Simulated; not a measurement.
# Y on Al(111): change of the work function, part 2 of 3

How does Y on the fcc site change the work function of Al(111) as the layer fills?

Plane-wave DFT, PBE, built-in PAW.

So far, work function, upper face (eV): step 2 (the clean slab) 4.02.

## 3. Adsorbate added, k-mesh 4×4×1, coverage 0.111 ML

System of this step: YAl36 (Y/Al(111)). The cell holds 37 atoms: 36 Al and 1 Y. Its edges and angles: a = 8.591 Å, b = 8.591 Å, c = 27.701 Å, α = 90.0°, β = 90.0°, γ = 60.0°. Vacuum lies along c.

The clean slab as it ended is repeated in the plane and the adsorbate is set on one face; the cell's size fixes the coverage, and the k-mesh shrinks with it to keep the sampling density about even. Adsorbate and upper layers relax, since the dipole depends on the height.

The input, input.yaml:

```yaml
crystal:
  lattice:
    - [8.5913473915, 0.0, 0.0]
    - [4.2956736957, 7.4403250937, 0.0]
    - [0.0, 0.0, 27.7011195029]
  atoms:
    - { symbol: Al, position: [0.0, 0.0, 0.3248966165] }
    - { symbol: Al, position: [0.1111111111, 0.1111111111, 0.4093072336] }
    - { symbol: Al, position: [0.2222222222, 0.2222222222, 0.4918198233] }
    - { symbol: Al, position: [0.0, 0.0, 0.5760601922] }
    - { symbol: Al, position: [0.0, 0.3333333333, 0.3248966165] }
    - { symbol: Al, position: [0.1111111111, 0.4444444444, 0.4093072336] }
    - { symbol: Al, position: [0.2222222222, 0.5555555556, 0.4918198233] }
    - { symbol: Al, position: [0.0, 0.3333333333, 0.5760601922] }
    - { symbol: Al, position: [0.0, 0.6666666667, 0.3248966165] }
    - { symbol: Al, position: [0.1111111111, 0.7777777778, 0.4093072336] }
    - { symbol: Al, position: [0.2222222222, 0.8888888889, 0.4918198233] }
    - { symbol: Al, position: [0.0, 0.6666666667, 0.5760601922] }
    - { symbol: Al, position: [0.3333333333, 0.0, 0.3248966165] }
    - { symbol: Al, position: [0.4444444444, 0.1111111111, 0.4093072336] }
    - { symbol: Al, position: [0.5555555556, 0.2222222222, 0.4918198233] }
    - { symbol: Al, position: [0.3333333333, 0.0, 0.5760601922] }
    - { symbol: Al, position: [0.3333333333, 0.3333333333, 0.3248966165] }
    - { symbol: Al, position: [0.4444444444, 0.4444444444, 0.4093072336] }
    - { symbol: Al, position: [0.5555555556, 0.5555555556, 0.4918198233] }
    - { symbol: Al, position: [0.3333333333, 0.3333333333, 0.5760601922] }
    - { symbol: Al, position: [0.3333333333, 0.6666666667, 0.3248966165] }
    - { symbol: Al, position: [0.4444444444, 0.7777777778, 0.4093072336] }
    - { symbol: Al, position: [0.5555555556, 0.8888888889, 0.4918198233] }
    - { symbol: Al, position: [0.3333333333, 0.6666666667, 0.5760601922] }
    - { symbol: Al, position: [0.6666666667, 0.0, 0.3248966165] }
    - { symbol: Al, position: [0.7777777778, 0.1111111111, 0.4093072336] }
    - { symbol: Al, position: [0.8888888889, 0.2222222222, 0.4918198233] }
    - { symbol: Al, position: [0.6666666667, 0.0, 0.5760601922] }
    - { symbol: Al, position: [0.6666666667, 0.3333333333, 0.3248966165] }
    - { symbol: Al, position: [0.7777777778, 0.4444444444, 0.4093072336] }
    - { symbol: Al, position: [0.8888888889, 0.5555555556, 0.4918198233] }
    - { symbol: Al, position: [0.6666666667, 0.3333333333, 0.5760601922] }
    - { symbol: Al, position: [0.6666666667, 0.6666666667, 0.3248966165] }
    - { symbol: Al, position: [0.7777777778, 0.7777777778, 0.4093072336] }
    - { symbol: Al, position: [0.8888888889, 0.8888888889, 0.4918198233] }
    - { symbol: Al, position: [0.6666666667, 0.6666666667, 0.5760601922] }
    - { symbol: "Y", position: [0.1111111111, 0.1111111111, 0.6751033835] }
kpoints:
  mp_grid: { grid: [4, 4, 1] }
hamiltonian:
  xc: pbe
scf:
  occupations: { method: fermi_dirac, width: 0.1 }
  convergence: { dr2_threshold: 1.0e-08 }
efield:
  axis: 3
  dipole_correction: true
  ramp_position: 0.97
  ramp_width: 0.06
relax:
  f_tol: 0.02
  max_steps: 60
  constraints:
    - { sites: [0, 1, 4, 5, 8, 9, 12, 13, 16, 17, 20, 21, 24, 25, 28, 29, 32, 33] }
output:
  write_potential: true
  write_density: true
  volumetric_format: npy
```

The run is started by

```sh
$ dft run input.yaml --threads 2 --pin off --max-ram 4096MiB --backend cpu --events-out ev --progress --plain --runs-dir out
```

Numbers of over 12 decimals in the logs are rounded to 6 here.

The program printed:

```text
[...]
Crystal: 37 atoms, lattice volume = 1770.723 Å³
Basis set: ecut = 420 eV, 34695 PW (Γ), exchange–correlation on 120×120×384 points (8 copies of the dense FFT grid, shifted against one another)
Bands: 97, of which v1, the nominal top of the filled ones, is band 60 counted from 1 (59 counted from 0)
Symmetry: 6 space group operations
[...]
k-points: 4 of 16 (time reversal used)
[...]
SCF iter   1: F=—  HF=-23190.997143 eV  |F-HF|=—  |Δ(HF+E_count)|=         —  Δρ=3.96e-3  dr2=4.74e0  ethr=1.77e-3  p=0.456 e·Å  D=4.66e-2 V/Å  ΔV_dip=-1.29 eV  dr2_dipole=2.15e0  V_vac-E_F(+/−)=2.72/4.01 eV  ⟨swp⟩=21.0  Hψ=2962  notcnv=0  defer=1
[...]
SCF iter  10: F=-23190.850265 eV  HF=-23190.850265 eV  |F-HF|=7.82e-10  |Δ(HF+E_count)|=   2.65e-8  Δρ=1.48e-7  dr2=1.73e-9  ethr=8.40e-12  p=0.380 e·Å  D=3.88e-2 V/Å  ΔV_dip=-1.07 eV  dr2_dipole=2.56e-11  V_vac-E_F(+/−)=2.90/3.98 eV  ⟨swp⟩=10.5  Hψ=2478  notcnv=0
SCF 1 converged in 10 iterations: F = -23190.850265 eV  dr2 = 1.73e-9
[...]
relax step   1: F+E_penalty+E_count = -23190.85026467 eV  Δ(F+E_penalty+E_count) = +0.000e0 eV  max|allowed force component| = 1.814e0 eV/Å  Δτ_max = 0.0000 Å  (10 SCF iters, accepted)
[...]
SCF iter   1: F=—  HF=-23191.219582 eV  |F-HF|=—  |Δ(HF+E_count)|=         —  Δρ=2.41e-3  dr2=4.40e-1  ethr=2.79e-4  p=0.380 e·Å  D=3.88e-2 V/Å  ΔV_dip=-1.07 eV  dr2_dipole=8.14e-2  V_vac-E_F(+/−)=2.92/4.00 eV  ⟨swp⟩=1.5  Hψ=1343  notcnv=0  defer=5
[...]
eigensolver tolerance schedule calibrated: the retry pair's looser diagonalisation under-reported the residual by θ = 0.25 (0.24/decade); ethr = c·dr2/N_el runs at the constant in force after the calibration composes with the one it found (an armed cap, an earlier calibration), c = 1.8e-2
[...]
SCF iter   2: F=—  HF=-23191.180692 eV  |F-HF|=—  |Δ(HF+E_count)|=   3.89e-2  Δρ=7.93e-4  dr2=2.95e-2  ethr=6.65e-5  p=0.409 e·Å  D=4.18e-2 V/Å  ΔV_dip=-1.16 eV  dr2_dipole=1.54e-3  V_vac-E_F(+/−)=2.83/3.99 eV  ⟨swp⟩=2.2  Hψ=759  notcnv=0  defer=5
[...]
SCF iter   9: F=-23191.178623 eV  HF=-23191.178623 eV  |F-HF|=1.24e-9  |Δ(HF+E_count)|=   2.06e-8  Δρ=2.20e-7  dr2=3.22e-9  ethr=1.51e-12  p=0.418 e·Å  D=4.27e-2 V/Å  ΔV_dip=-1.18 eV  dr2_dipole=6.06e-10  V_vac-E_F(+/−)=2.81/3.99 eV  ⟨swp⟩=10.5  Hψ=2473  notcnv=0
SCF 2 converged in 9 iterations: F = -23191.178623 eV  dr2 = 3.22e-9
[...]
relax step   2: F+E_penalty+E_count = -23191.17862297 eV  Δ(F+E_penalty+E_count) = -3.284e-1 eV  max|allowed force component| = 1.177e0 eV/Å  Δτ_max = 0.1948 Å  (9 SCF iters, accepted)
[...]
SCF iter   9: F=-23191.306694 eV  HF=-23191.306694 eV  |F-HF|=1.26e-9  |Δ(HF+E_count)|=   2.08e-8  Δρ=1.80e-7  dr2=2.25e-9  ethr=1.46e-12  p=0.448 e·Å  D=4.58e-2 V/Å  ΔV_dip=-1.27 eV  dr2_dipole=4.76e-10  V_vac-E_F(+/−)=2.74/4.01 eV  ⟨swp⟩=9.5  Hψ=2297  notcnv=0
SCF 3 converged in 9 iterations: F = -23191.306694 eV  dr2 = 2.25e-9
relax step   3: F+E_penalty+E_count = -23191.30669419 eV  Δ(F+E_penalty+E_count) = -1.281e-1 eV  max|allowed force component| = 1.732e-1 eV/Å  Δτ_max = 0.1948 Å  (9 SCF iters, accepted)
[...]
relax step   4: F+E_penalty+E_count = -23191.33675937 eV  Δ(F+E_penalty+E_count) = -3.007e-2 eV  max|allowed force component| = 4.256e-2 eV/Å  Δτ_max = 0.0911 Å  (8 SCF iters, accepted)
SCF iter   1: F=—  HF=-23191.343930 eV  |F-HF|=—  |Δ(HF+E_count)|=         —  Δρ=3.48e-4  dr2=1.16e-2  ethr=4.86e-4  p=0.438 e·Å  D=4.47e-2 V/Å  ΔV_dip=-1.24 eV  dr2_dipole=9.77e-5  V_vac-E_F(+/−)=2.77/4.01 eV  ⟨swp⟩=2.0  Hψ=779  notcnv=0  defer=8
[...]
SCF iter   7: F=-23191.341924 eV  HF=-23191.341924 eV  |F-HF|=8.82e-9  |Δ(HF+E_count)|=   6.81e-8  Δρ=3.20e-7  dr2=3.45e-9  ethr=8.40e-12  p=0.438 e·Å  D=4.48e-2 V/Å  ΔV_dip=-1.24 eV  dr2_dipole=7.58e-11  V_vac-E_F(+/−)=2.78/4.02 eV  ⟨swp⟩=10.8  Hψ=2629  notcnv=0
SCF 5 converged in 7 iterations: F = -23191.341924 eV  dr2 = 3.45e-9
relax step   5: F+E_penalty+E_count = -23191.34192411 eV  Δ(F+E_penalty+E_count) = -5.165e-3 eV  max|allowed force component| = 1.406e-2 eV/Å  Δτ_max = 0.0395 Å  (7 SCF iters, accepted)
NSCF: frozen V_eff on 4 k-points
[...]
WARN: The output density's exchange-correlation potential varies sharply where the density is thin. Do not read a vacuum level from v_tot or v_xc, or from such a field of the output density. On a cell that repeats whose density bears no net charge and no dipole along the vacuum's axis use v_es (v_loc + v_h of the components); under efield.dipole_correction with no amplitude use v_es + v_field, which holds any externa [...]
SCF converged after 7 iterations
Free energy (F): -23191.341924 eV
[...]
Internal energy: -23190.760213 eV  (E = F + TS)
E sigma→0 (E₀):  -23191.051069 eV
Entropy (-TS):   -0.581711 eV (-15.722 meV/atom)
Fermi energy:    0.699553 eV
Dipole field:    D = 0.044772 V/Å  (p = 0.438118 e·Å, saw-weighted, corrected)
Work function:   Φ+ = 2.7758 eV   Φ− = 4.0160 eV
[...]
--- Forces (eV/Å), atoms counted from 1 ---
  atom   1  Al     0.04398492     0.02539470    -0.00081084
  atom   2  Al     0.00000000     0.00000000    -0.10157071
  atom   3  Al     0.00349786     0.00201949     0.00237081
  atom   4  Al     0.01217274     0.00702793    -0.00689575
  atom   5  Al     0.00000000    -0.05078941    -0.00081084
  atom   6  Al     0.00632390    -0.04358588     0.00093571
  atom   7  Al     0.00406800    -0.00234866     0.00908108
  atom   8  Al     0.00000000    -0.01405587    -0.00689575
  atom   9  Al     0.00794767    -0.00458859     0.01006918
  atom  10  Al     0.04090842     0.01631628     0.00093571
  atom  11  Al     0.00000000    -0.00403898     0.00237081
  atom  12  Al    -0.00027263     0.00015740    -0.00049256
  atom  13  Al    -0.04398492     0.02539470    -0.00081084
  atom  14  Al    -0.03458453     0.02726959     0.00093571
  atom  15  Al    -0.00000000     0.00469732     0.00908108
  atom  16  Al    -0.01217274     0.00702793    -0.00689575
  atom  17  Al    -0.04780609    -0.02760086     0.01113207
  atom  18  Al     0.00000000     0.00000000     0.04888782
  atom  19  Al    -0.00406800    -0.00234866     0.00908108
  atom  20  Al    -0.00225530    -0.00130210     0.00755926
  atom  21  Al    -0.00000000     0.05520171     0.01113207
  atom  22  Al    -0.04090842     0.01631628     0.00093571
  atom  23  Al    -0.00170989     0.00098720     0.00410303
  atom  24  Al    -0.00000000     0.00260420     0.00755926
  atom  25  Al    -0.00000000     0.00917718     0.01006918
  atom  26  Al     0.03458453     0.02726959     0.00093571
  atom  27  Al    -0.00349786     0.00201949     0.00237081
  atom  28  Al     0.00000000    -0.00031480    -0.00049256
  atom  29  Al     0.04780609    -0.02760086     0.01113207
  atom  30  Al    -0.00632390    -0.04358588     0.00093571
  atom  31  Al     0.00000000    -0.00197441     0.00410303
  atom  32  Al     0.00225530    -0.00130210     0.00755926
  atom  33  Al    -0.00794767    -0.00458859     0.01006918
  atom  34  Al     0.00000000     0.00000000    -0.06321873
  atom  35  Al     0.00170989     0.00098720     0.00410303
  atom  36  Al     0.00027263     0.00015740    -0.00049256
  atom  37  Y     -0.00000000    -0.00000000     0.00194716
  max |Σ_I F_I| component: 8.61e-6 eV/Å
--- Band table (eV) ---
  k-point 0: bands = [... 56 lower, 0.2007, 0.2007, 0.2793, 0.3001, 0.3001, 0.3108, 0.7440, 0.7440, ... 33 higher]
  k-point 1: bands = [... 56 lower, 0.2921, 0.3806, 0.4487, 0.4708, 0.5416, 0.5971, 0.9572, 1.0598, ... 33 higher]
  k-point 2: bands = [... 56 lower, 0.6357, 0.6544, 0.7264, 0.8234, 0.9158, 0.9269, 1.2761, 1.3510, ... 33 higher]
  k-point 3: bands = [... 56 lower, 0.6095, 0.7506, 0.7760, 0.8617, 0.9239, 0.9899, 1.0812, 1.1571, ... 33 higher]
--- Relaxed structure (5 steps of the walk, 5 accepted, 0 SCFs on fresh bases) ---
  F+E_penalty+E_count = -23191.34192411 eV   max|allowed force component| = 1.406e-2 eV/Å
  atoms:
    - { symbol: Al, position: [1.111111328069972e-11, 1.1111113280699722e-11, 0.324897] }
    - { symbol: Al, position: [0.111111, 0.111111, 0.4093072336] }
    - { symbol: Al, position: [0.222720, 0.222720, 0.491520] }
    - { symbol: Al, position: [-0.00452924, -0.00452924, 0.574010] }
    - { symbol: Al, position: [1.1111139786024182e-11, 0.333333, 0.324897] }
    - { symbol: Al, position: [0.111111, 0.444444, 0.4093072336] }
    - { symbol: Al, position: [0.222962, 0.555186, 0.492780] }
    - { symbol: Al, position: [-0.00452924, 0.342392, 0.574010] }
    - { symbol: Al, position: [-2.2222168549745902e-11, 0.666667, 0.324897] }
    - { symbol: Al, position: [0.111111, 0.777778, 0.4093072336] }
    - { symbol: Al, position: [0.222720, 0.887893, 0.491520] }
    - { symbol: Al, position: [-0.000653551, 0.666993, 0.575493] }
    - { symbol: Al, position: [0.333333, 1.1111113280699723e-11, 0.324897] }
    - { symbol: Al, position: [0.444444, 0.111111, 0.4093072336] }
    - { symbol: Al, position: [0.555186, 0.222962, 0.492780] }
    - { symbol: Al, position: [0.342392, -0.00452924, 0.574010] }
    - { symbol: Al, position: [0.333333, 0.333333, 0.324897] }
    - { symbol: Al, position: [0.444444, 0.444444, 0.4093072336] }
    - { symbol: Al, position: [0.555186, 0.555186, 0.492780] }
    - { symbol: Al, position: [0.331870, 0.331870, 0.579704] }
    - { symbol: Al, position: [0.333333, 0.666667, 0.324897] }
    - { symbol: Al, position: [0.444444, 0.777778, 0.4093072336] }
    - { symbol: Al, position: [0.556545, 0.888394, 0.491330] }
    - { symbol: Al, position: [0.331870, 0.669593, 0.579704] }
    - { symbol: Al, position: [0.666667, -2.2222204306928902e-11, 0.324897] }
    - { symbol: Al, position: [0.777778, 0.111111, 0.4093072336] }
    - { symbol: Al, position: [0.887893, 0.222720, 0.491520] }
    - { symbol: Al, position: [0.666993, -0.000653551, 0.575493] }
    - { symbol: Al, position: [0.666667, 0.333333, 0.324897] }
    - { symbol: Al, position: [0.777778, 0.444444, 0.4093072336] }
    - { symbol: Al, position: [0.888394, 0.556545, 0.491330] }
    - { symbol: Al, position: [0.669593, 0.331870, 0.579704] }
    - { symbol: Al, position: [0.666667, 0.666667, 0.324897] }
    - { symbol: Al, position: [0.777778, 0.777778, 0.4093072336] }
    - { symbol: Al, position: [0.888394, 0.888394, 0.491330] }
    - { symbol: Al, position: [0.666993, 0.666993, 0.575493] }
    - { symbol: Y, position: [0.111111, 0.111111, 0.657393] }
```

The job ended after 3.7 min (2 threads of Arm Neoverse V1, shared host; peak memory 2.2 GiB).

The steps of the relaxation:

```tsv
step	energy less that of the first step (eV)	largest force component (eV/Å)
1	0.0000	1.8143
2	-0.3284	1.1769
3	-0.4564	0.1732
4	-0.4865	0.0426
5	-0.4917	0.0141
```

The run keeps the 6 symmetry operations that it works with, so distortions that break them were not tested.

The atoms that moved most (Å):

```tsv
atom	dx	dy	dz	length
Y37	0.000	0.000	-0.491	0.491
Al24	0.000	0.022	0.101	0.103
Al32	0.019	-0.011	0.101	0.103
Al20	-0.019	-0.011	0.101	0.103
Al8	0.000	0.067	-0.057	0.088
Al16	0.058	-0.034	-0.057	0.088
Al4	-0.058	-0.034	-0.057	0.088
Al7	0.005	-0.003	0.027	0.027
```

Final coordinates:

```xyz
37
Lattice="8.5913 0.0000 0.0000 4.2957 7.4403 0.0000 0.0000 0.0000 27.7011" Properties=species:S:1:pos:R:3
Al    0.0000    0.0000    9.0000
Al    1.4319    0.8267   11.3383
Al    2.8702    1.6571   13.6157
Al   -0.0584   -0.0337   15.9007
Al    1.4319    2.4801    9.0000
Al    2.8638    3.3068   11.3383
Al    4.3004    4.1308   13.6506
Al    1.4319    2.5475   15.9007
Al    2.8638    4.9602    9.0000
Al    4.2957    5.7869   11.3383
Al    5.7276    6.6062   13.6157
Al    2.8596    4.9626   15.9418
Al    2.8638    0.0000    9.0000
Al    4.2957    0.8267   11.3383
Al    5.7276    1.6589   13.6506
Al    2.9222   -0.0337   15.9007
Al    4.2957    2.4801    9.0000
Al    5.7276    3.3068   11.3383
Al    7.1547    4.1308   13.6506
Al    4.2768    2.4692   16.0585
Al    5.7276    4.9602    9.0000
Al    7.1595    5.7869   11.3383
Al    8.5977    6.6099   13.6104
Al    5.7276    4.9820   16.0585
Al    5.7276    0.0000    9.0000
Al    7.1595    0.8267   11.3383
Al    8.5849    1.6571   13.6157
Al    5.7276   -0.0049   15.9418
Al    7.1595    2.4801    9.0000
Al    8.5913    3.3068   11.3383
Al   10.0232    4.1409   13.6104
Al    7.1783    2.4692   16.0585
Al    8.5913    4.9602    9.0000
Al   10.0232    5.7869   11.3383
Al   11.4488    6.6099   13.6104
Al    8.5956    4.9626   15.9418
Y     1.4319    0.8267   18.2105
```

This step gave:

```yaml
energy_at_zero_smearing: -23191.0511 eV
work_function_upper_face: 2.776 eV
work_function_lower_face: 4.016 eV
dipole_along_the_normal: 0.4381 e·Å
step_between_the_vacuum_levels: -1.240 eV
```

Running mean over 2.338 Å of the planar mean; the ramp of the sawtooth is left out. Electron's electrostatic potential energy less the Fermi level against z:

```tsv
z (Å)	electron's electrostatic potential energy less the Fermi level (eV)
4	4.02
5	4.01
6	3.92
7	2.92
8	-1.35
9	-4.38
10	-4.57
11	-4.60
12	-4.76
13	-4.75
14	-4.60
15	-4.55
16	-4.38
17	-2.15
18	0.715
19	1.45
20	2.40
21	2.71
22	2.77
23	2.77
24	2.78
```

The relaxation took 5 steps and lowered the energy by 0.49 eV; the largest force on the free atoms ends at 0.014 eV/Å.

The covered face has 2.78 eV, -1.24 eV against the clean one; the bare back face has moved by -0.00 eV, a measure of how thin the slab is.

(Continued in part 3 of 3.)

[Logs are printed without paths, hosts, clocks, repeated set-up lines and the standing remarks that a program may print on its own settings, such as how far it seeks lower states.]

[Hosts, paths, dates, database ids (printed as entryN), source tags and the programs' standing remarks are cut or masked in the printed files.]

[Maps of the electrostatic potential energy from the program leave out the sawtooth potential of an applied field or a dipole correction, so their vacuum need not be flat; planar profiles and work functions include it.]
